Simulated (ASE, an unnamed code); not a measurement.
## Hcp Mg, size series (64 atoms): support functions against a reference

Wanted: errors and times of a linear-scaling basis for hcp Mg, size series (64 atoms). A setting counts as converged where the r.m.s. difference of forces stays under 1 % of the r.m.s. force.

Program: the unnamed code. Level of theory: Kohn-Sham DFT, PBEsol, PAW (set soft_2), plane waves. Results are calculated unless marked as measured.

### Step 1. Starting point

The cell holds 64 atoms: 64 Mg. Its edges and angles: a = 12.836 Å, b = 12.836 Å, c = 10.422 Å, α = 90.0°, β = 90.0°, γ = 120.0°. It derives from Mg (hcp), repeated 4×4×2. Hcp Mg (a = 3.209 Å, c = 5.211 Å), 4 x 4 x 2 conventional cells; every coordinate displaced by a Gaussian of 0.05 Å.

### Step 2. Plane-wave single point

This run is the reference for what follows, at a cutoff of 420 eV.

Contents of input.yaml:

```yaml
crystal:
  lattice:
    - [12.836, 0.0, 0.0]
    - [-6.418, 11.1163, 0.0]
    - [0.0, 0.0, 10.422]
  atoms:
    - { symbol: Mg, position: [0.99529, 0.99703, 0.00771] }
    - { symbol: Mg, position: [0.07697, 0.16039, 0.24725] }
    - { symbol: Mg, position: [0.99839, 0.9979, 0.50564] }
    - { symbol: Mg, position: [0.0854, 0.16268, 0.75621] }
    - { symbol: Mg, position: [0.99297, 0.25019, 0.00549] }
    - { symbol: Mg, position: [0.08586, 0.42001, 0.24528] }
    - { symbol: Mg, position: [0.00297, 0.2504, 0.49054] }
    - { symbol: Mg, position: [0.08491, 0.41257, 0.73954] }
    - { symbol: Mg, position: [0.99807, 0.49633, 0.99031] }
    - { symbol: Mg, position: [0.07293, 0.65851, 0.25156] }
    - { symbol: Mg, position: [0.0012, 0.50109, 0.50078] }
    - { symbol: Mg, position: [0.08081, 0.66099, 0.75534] }
    - { symbol: Mg, position: [0.00237, 0.74674, 0.00807] }
    - { symbol: Mg, position: [0.08035, 0.90934, 0.2523] }
    - { symbol: Mg, position: [0.99763, 0.74823, 0.50595] }
    - { symbol: Mg, position: [0.08697, 0.91503, 0.75156] }
    - { symbol: Mg, position: [0.24736, 0.99691, 0.99702] }
    - { symbol: Mg, position: [0.32973, 0.17024, 0.24504] }
    - { symbol: Mg, position: [0.25548, 0.00262, 0.49761] }
    - { symbol: Mg, position: [0.33642, 0.17023, 0.75887] }
    - { symbol: Mg, position: [0.24891, 0.24959, 0.00017] }
    - { symbol: Mg, position: [0.33276, 0.41419, 0.25215] }
    - { symbol: Mg, position: [0.24275, 0.24112, 0.499] }
    - { symbol: Mg, position: [0.33074, 0.41866, 0.74154] }
    - { symbol: Mg, position: [0.25425, 0.50288, 0.99927] }
    - { symbol: Mg, position: [0.33583, 0.67129, 0.25433] }
    - { symbol: Mg, position: [0.2495, 0.50312, 0.49552] }
    - { symbol: Mg, position: [0.32913, 0.65989, 0.75236] }
    - { symbol: Mg, position: [0.24348, 0.74642, 0.00095] }
    - { symbol: Mg, position: [0.33738, 0.9162, 0.25399] }
    - { symbol: Mg, position: [0.25175, 0.75113, 0.49282] }
    - { symbol: Mg, position: [0.33479, 0.91611, 0.74721] }
    - { symbol: Mg, position: [0.50044, 0.99693, 0.0065] }
    - { symbol: Mg, position: [0.58225, 0.16746, 0.25389] }
    - { symbol: Mg, position: [0.50014, 0.99413, 0.50098] }
    - { symbol: Mg, position: [0.58258, 0.16889, 0.74313] }
    - { symbol: Mg, position: [0.49825, 0.24897, 0.99994] }
    - { symbol: Mg, position: [0.57947, 0.41348, 0.25691] }
    - { symbol: Mg, position: [0.49559, 0.24698, 0.48817] }
    - { symbol: Mg, position: [0.57743, 0.41289, 0.73579] }
    - { symbol: Mg, position: [0.49997, 0.49931, 0.99631] }
    - { symbol: Mg, position: [0.58365, 0.67234, 0.24378] }
    - { symbol: Mg, position: [0.49645, 0.49162, 0.49842] }
    - { symbol: Mg, position: [0.57808, 0.66464, 0.75594] }
    - { symbol: Mg, position: [0.49803, 0.74501, 0.00348] }
    - { symbol: Mg, position: [0.5785, 0.91584, 0.24766] }
    - { symbol: Mg, position: [0.50036, 0.74539, 0.50011] }
    - { symbol: Mg, position: [0.58821, 0.91035, 0.74916] }
    - { symbol: Mg, position: [0.74722, 0.99429, 0.99841] }
    - { symbol: Mg, position: [0.82944, 0.17076, 0.25554] }
    - { symbol: Mg, position: [0.75457, 0.00294, 0.49559] }
    - { symbol: Mg, position: [0.83147, 0.16471, 0.74512] }
    - { symbol: Mg, position: [0.75348, 0.24939, 0.0014] }
    - { symbol: Mg, position: [0.83669, 0.41597, 0.24949] }
    - { symbol: Mg, position: [0.75988, 0.2547, 0.50465] }
    - { symbol: Mg, position: [0.83541, 0.41874, 0.76001] }
    - { symbol: Mg, position: [0.7495, 0.49201, 0.00502] }
    - { symbol: Mg, position: [0.82835, 0.66474, 0.24372] }
    - { symbol: Mg, position: [0.75895, 0.50438, 0.50036] }
    - { symbol: Mg, position: [0.82966, 0.66562, 0.74699] }
    - { symbol: Mg, position: [0.74786, 0.75121, 0.01034] }
    - { symbol: Mg, position: [0.84109, 0.91366, 0.24316] }
    - { symbol: Mg, position: [0.7504, 0.75325, 0.50394] }
    - { symbol: Mg, position: [0.83325, 0.91622, 0.74615] }
kpoints:
  mp_grid: { grid: [2, 2, 2] }
hamiltonian:
  xc: pbesol
scf:
  occupations: { method: cold, width: 0.15 }
output:
  forces: true
  stress: true
  populations: true
  dos:
    method: { smearing: { sigma: 0.1 } }
    de: 0.1
    projected: { site_lists: { Mg: [Mg] } }
  eigenvalues: true
  write_density: true
  write_potential: true
  volumetric_format: npy
```

Run with:

```console
$ dft run input.yaml --threads 8 --pin off --max-ram 15872MiB --backend cpu --events-out ev --progress --plain --runs-dir out
```

Numbers of over 12 decimals in the logs are rounded to 6 here.

What it wrote:

```text
Engine: dft, aarch64-unknown-linux-gnu
Pseudopotentials: kind: paw
Pseudopotential: Mg, paw, valence charge 10, recommended cutoff 420 eV (normal), Mg.paw
[... 3 lines on functional and potentials left out ...]
Crystal: 64 atoms, lattice volume = 1487.103 Å³
Basis set: ecut = 420 eV, 29123 PW (Γ), exchange–correlation on 180×180×144 points (8 copies of the dense FFT grid, shifted against one another)
Bands: 384, of which v1, the nominal top of the filled ones, is band 320 counted from 1 (319 counted from 0)
Symmetry: 1 space group operations
Space group: P1 (ITA 1), of the structure as read, at distance tolerance 1.1e-4 Å
k-points: 8
[... 4 lines on functional and potentials left out ...]
Initial density: superposition of atomic densities (neutral atoms: chi_scale 0, normalization atom), corrected by the library's trained network
Initial wavefunctions: pseudopotential atomic-orbital guess
Functional: x = pbesol(κ = 0.804, μ = 0.123457), c = pbesol(β = 0.046)
SCF iter   1: F=—  HF=-122371.205280 eV  |F-HF|=—  |Δ(HF+E_count)|=         —  Δρ=2.34e-3  dr2=6.65e-2  ethr=1.77e-3  ⟨swp⟩=11.4  Hψ=13880  notcnv=0
preconditioner: auto → Kerker (q_TF=auto, 2.371 Å⁻¹)  [metal: Δε(μ)=0.019 eV  Ē_g=4.817 eV  σ=0.150 eV  W_gap=0.09  n_scr=354 (ndim 8)  ℏωp=10.9 eV  f_vac=0.000  D(μ)=5.48/eV (n_scr^D=8)]
SCF iter   2: F=—  HF=-122371.181115 eV  |F-HF|=—  |Δ(HF+E_count)|=   2.42e-2  S|Δr|=    0.00e0  Δρ=1.21e-3  dr2=2.68e-2  ethr=1.04e-5  ⟨swp⟩=3.0  Hψ=6406  notcnv=0
SCF iter   3: F=—  HF=-122371.175684 eV  |F-HF|=—  |Δ(HF+E_count)|=   5.43e-3  S|Δr|=    0.00e0  Δρ=4.49e-4  dr2=4.78e-3  ethr=4.18e-6  ⟨swp⟩=2.0  Hψ=4760  notcnv=0
SCF iter   4: F=—  HF=-122371.174737 eV  |F-HF|=—  |Δ(HF+E_count)|=   9.47e-4  S|Δr|=    0.00e0  Δρ=4.09e-5  dr2=2.08e-5  ethr=7.46e-7  ⟨swp⟩=2.0  Hψ=3142  notcnv=0
SCF iter   5: F=—  HF=-122371.174168 eV  |F-HF|=—  |Δ(HF+E_count)|=   5.68e-4  S|Δr|=    0.00e0  Δρ=9.80e-6  dr2=1.61e-6  ethr=3.25e-9  ⟨swp⟩=2.1  Hψ=5273  notcnv=0
SCF iter   6: F=-122371.174168 eV  HF=-122371.174168 eV  |F-HF|=3.57e-8  |Δ(HF+E_count)|=   8.55e-8  S|Δr|=    0.00e0  Δρ=2.14e-6  dr2=7.54e-8  ethr=1.56e-11  ⟨swp⟩=10.9  Hψ=23025  notcnv=0
SCF 1 converged in 6 iterations: F = -122371.174168 eV  dr2 = 7.54e-8
  greatest PAW one-centre occupation: 1.000 electrons in one spin orbital (limit 2), on the Mg atom at site 8 (counted from 0), in its partial waves of l = 0
SCF converged after 6 iterations
Stability not checked: this state was not tested for a lower state beside it, because cold or Methfessel-Paxton smearing, or corrected tetrahedra, fill the levels in a way that the test cannot read (fill_not_monotonic; see scf.lower_state_search)
Free energy (F): -122371.174168 eV
Harris-Foulkes:  -122371.174168 eV  (|F-HF|=3.57e-8)
Internal energy: -122371.271287 eV  (E = F + TS)
E sigma→0 (E₀):  -122371.206541 eV
Entropy (-TS):   0.097119 eV (1.517 meV/atom)
Fermi energy:    5.452980 eV
Step filling:    the computed levels leave a gap of 0.0105 eV = 0.1 smearing widths at the electron count; against every level under it full and every level over it empty, smearing changes F+E_penalty+E_count by +18.617 meV and its σ→0 estimate by -13.756 meV
--- Per-component energies (eV) ---
  E_band       = -22871.356821
  E_kinetic    = 4784.912260
  E_local      = -104114.782982  (includes V_loc(G=0)·N_el)
  E_nonlocal   = 6166.623946
  E_hartree    = 37173.350615
  E_xc         = -1795.396646
  E_vxc        = -2327.537836  (∫ρ·V_xc dr)
  E_paw        = -18004.678572  (= ΣΔE_a)
  E_vpaw       = -1727.254456  (= ΣTr[D̂ρ^β])
  E_aug_tail   = -0.000158  (compensation charges beyond the density's cutoff)
  E_ewald      = -46585.066935
  E_core_change = 3.767185  (= ΣΔE_core)
  E_smearing   = 0.097119  (= −TS)
  E_closure    = -0.000000  (closes the sum)
  Σ components = -122371.174168   (vs F -122371.174168, Δ=0.00e0)
--- Forces (eV/Å), atoms counted from 1 ---
  atom   1  Mg     0.17268693     0.02904995    -0.30131302
  atom   2  Mg     0.04648893     0.13301597     0.06338691
  atom   3  Mg     0.07936620    -0.00475908    -0.11694324
  atom   4  Mg    -0.16611021     0.04192049    -0.06111972
  atom   5  Mg     0.24482700    -0.05213076    -0.17785527
  atom   6  Mg     0.00363301    -0.04042056     0.01988542
  atom   7  Mg     0.02165168    -0.00072043     0.18320772
  atom   8  Mg    -0.11221362    -0.06701963     0.19505617
  atom   9  Mg     0.14148686     0.04392626     0.29047219
  atom  10  Mg     0.18314978     0.16226430     0.01100594
  atom  11  Mg     0.03972016    -0.01205788     0.00082235
  atom  12  Mg     0.00990904     0.17244169    -0.19715828
  atom  13  Mg    -0.24309718    -0.00495341    -0.23212240
  atom  14  Mg     0.12192296     0.14097248     0.05414415
[...]
atom  63  Mg    -0.02070546    -0.16181291    -0.15005786
  atom  64  Mg     0.08354914    -0.02201023     0.17881101
  max |Σ_I F_I| component: 4.35e-6 eV/Å
--- Stress (GPa, compression-positive) ---
       -1.240323      -0.029120       0.015456
       -0.029120      -1.247271      -0.014954
        0.015456      -0.014954      -0.651788
  P = ⅓ Tr σ = -1.0465 GPa (-10.465 kbar)
--- Band table (eV; the first three rows and the last of 8) ---
  k-point 0: bands = ["-70.2110", "-70.1936", "-70.1908", "-70.1870", [... 368 levels ...], "8.6064", "8.6149", "8.6238", "8.6380", "8.6495", "8.6565", "8.6592", "8.6777", "8.6957", "8.7241", "8.7515", "8.7861"]
[...]
--- Löwdin populations: 64 sites ---
  site symbol       q [e]
     0     Mg      9.4477
     1     Mg      9.4474
     2     Mg      9.4481
[...]
63     Mg      9.4473
  spilling = 0.055239 (of n_electrons = 640.000000)
```

The job ended after 95 s (8 threads of Arm Neoverse V1, shared host; peak memory 12 GiB; 12 min of CPU time).

The program notes that it cut back its work space to fit the memory limit.

Numbers from this run:

- free energy: -122371.1742 eV
- free energy per atom: -1912.0496 eV/atom
- SCF cycles: 6
- pressure: -1.046 GPa
- r.m.s. force component: 0.1437 eV/Å
- longest force: 0.5271 eV/Å
- Fermi energy: 5.453 eV
- levels partly filled by over 2 per cent: 6
- spilling of the projection: 0.05524

Length of the force by element:

```tsv
element	coordination	atoms	mean length of the force (eV/Å)	spread	least	most
Mg	all	64	0.231	0.0942	0.0415	0.527
```

States in the cell by windows of 0.5 eV, zero at the Fermi level; the larger projections on atomic orbitals stand beside the total:

```tsv
from (eV)	to (eV)	total	Mg s
-10	-7	0.0	0.0
-7	-6.5	1.2	1.2
-6.5	-6	4.1	4.1
-6	-5.5	5.1	5.1
-5.5	-5	7.2	7.1
-5	-4.5	5.3	5.2
-4.5	-4	11.2	10.9
-4	-3.5	4.3	4.1
-3.5	-3	10.6	9.7
-3	-2.5	18.7	16.1
-2.5	-2	3.0	2.4
-2	-1.5	17.9	12.0
-1.5	-1	9.3	4.2
-1	-0.5	14.7	5.8
-0.5	0	15.0	4.8
0	0.5	13.2	6.3
0.5	1	16.6	5.0
1	1.5	8.4	0.8
1.5	2	19.0	3.4
```

The stored curve holds about 128 of the 640 electrons; the rest, give or take the few that broadening carries across the Fermi level, lie in deeper levels below its range.

The levels nearest the highest filled one (over half full), pooled over k-points and spins:

```tsv
level less the highest filled one (eV)	occupation
-0.131	2.15
-0.124	2.13
-0.112	2.11
-0.0378	1.68
-0.0028	1.35
0	1.33
0.0358	0.969
0.0533	0.804
0.0638	0.71
0.265	0.012
0.279	0.008
0.282	0.007
```

Valence density in the ab plane at fractional z = 0.000, with atoms of Mg within 0.2 Å of it. It is the smooth field of the valence electrons, not physical close to the nuclei.

Values in e/Å³, 13 rows by 16 columns, each cell a mean:
```
 3  0  0  5  3  0  0  4  3  0  0  5  4  0  0  5
 0  0  0  0  0  0  0  0  0  0  0  0  0  0  0  0
 4  0  0  1  4  0  0  1  3  0  0  1  4  0  0  1
 8  0  0  8  6  0  0  7  7  0  0  6  6  0  0  5
 0  0  0  0  0  0  0  0  0  0  0  0  0  0  0  0
 1  0  0  0  2  0  0  0  1  0  0  0  1  0  0  0
 9  0  0  5 11  0  0  6 10  0  0  6 10  0  0  6
 0  0  0  0  0  0  0  0  0  0  0  1  0  0  0  0
 0  0  0  0  0  0  0  0  0  0  0  0  0  0  0  0
 9  0  0  6 11  0  0  6 10  0  0  4 12  0  0  7
 0  0  0  2  1  0  0  2  1  0  0  1  1  0  0  2
 0  0  0  0  0  0  0  0  0  0  0  0  0  0  0  0
 7  0  0  3  8  0  0  3  8  0  0  3  7  0  0  3
```
Columns run along a (12.8 Å), rows up along b (12.8 Å). Atoms in or near the plane, at fractional coordinates: Mg at (0.00, 0.00), Mg at (0.99, 0.25), Mg at (0.00, 0.50), Mg at (0.00, 0.75), Mg at (0.25, 0.00), Mg at (0.25, 0.25), Mg at (0.25, 0.50), Mg at (0.24, 0.75), Mg at (0.50, 0.00), Mg at (0.50, 0.25), Mg at (0.50, 0.50), Mg at (0.50, 0.75), Mg at (0.75, 0.99), Mg at (0.75, 0.25) and more.

Electrostatic potential energy in the ab plane at fractional z = 0.000, with atoms of Mg within 0.2 Å of it. With pseudopotentials it is smooth inside the atoms' cores, unlike the true potential.

Ten even steps from '0' (-74 eV) to '9' (7 eV), each cell a mean:
```
279999841269999851268999840268999841
899999877899999877899999877899999877
999999999999999999999999999999999999
999999999999999999999999999999999999
667999998668999998668999997657999998
026999962037999972027999961027999973
158999730279999841268999841379999851
899999877899999877899999888899999877
999999999999999999999999999999999999
999999999999999999999999999999999999
668999998657899998657999998768999998
027999972016999972027999973027999972
268999852268999851269999850158999841
899999987899999877899999876899999877
999999999999999999999999999999999999
999999999999999999999999999999999999
568999998657999998667999998657899997
038999962027999962027999972016999861
379999841269999841269999851258999741
899999877899999877899999887899999877
999999999999999999999999999999999999
999999999999999999999999999999999999
668999998668999998667999998668999998
037999972027999972027999972027999962
```
Columns run along a (12.8 Å; values clipped at the 3rd and 97th percentile), rows up along b (12.8 Å). Atoms in or near the plane, at fractional coordinates: Mg at (0.00, 0.00), Mg at (0.99, 0.25), Mg at (0.00, 0.50), Mg at (0.00, 0.75), Mg at (0.25, 0.00), Mg at (0.25, 0.25), Mg at (0.25, 0.50), Mg at (0.24, 0.75), Mg at (0.50, 0.00), Mg at (0.50, 0.25), Mg at (0.50, 0.50), Mg at (0.50, 0.75), Mg at (0.75, 0.99), Mg at (0.75, 0.25) and more.

### Step 3. Structure statistics

Bonds and neighbours are counted at the geometry of the runs.

Density 1.74 g/cm³, 23.24 Å³ an atom.

Pair distribution function in bins of 0.1 Å:

```tsv
r (Å)	total
2.85	0.00
2.95	0.07
3.05	1.42
3.15	8.65
3.25	10.10
3.35	1.45
3.45	0.00
3.55	0.00
3.65	0.00
3.75	0.00
3.85	0.00
3.95	0.00
4.05	0.00
4.15	0.00
4.25	0.00
4.35	0.18
4.45	1.80
4.55	2.51
4.65	0.86
4.75	0.05
4.85	0.00
4.95	0.02
5.05	0.11
5.15	0.52
5.25	0.48
5.35	0.28
5.45	2.25
5.55	5.91
5.65	2.49
5.75	0.09
5.85	0.00
5.95	0.44
6.05	1.97
6.15	2.69
6.25	0.88
6.35	1.00
6.45	1.49
6.55	0.16
6.65	0.00
6.75	0.00
6.85	0.00
6.95	0.02
7.05	0.61
7.15	2.18
```

(Continued in part 2 of 2.)

[Logs are printed without paths, hosts, clocks, repeated set-up lines and the standing remarks that a program may print on its own settings, such as how far it seeks lower states.]

[Hosts, paths, dates, database ids (printed as entryN), source tags and the programs' standing remarks are cut or masked in the printed files.]
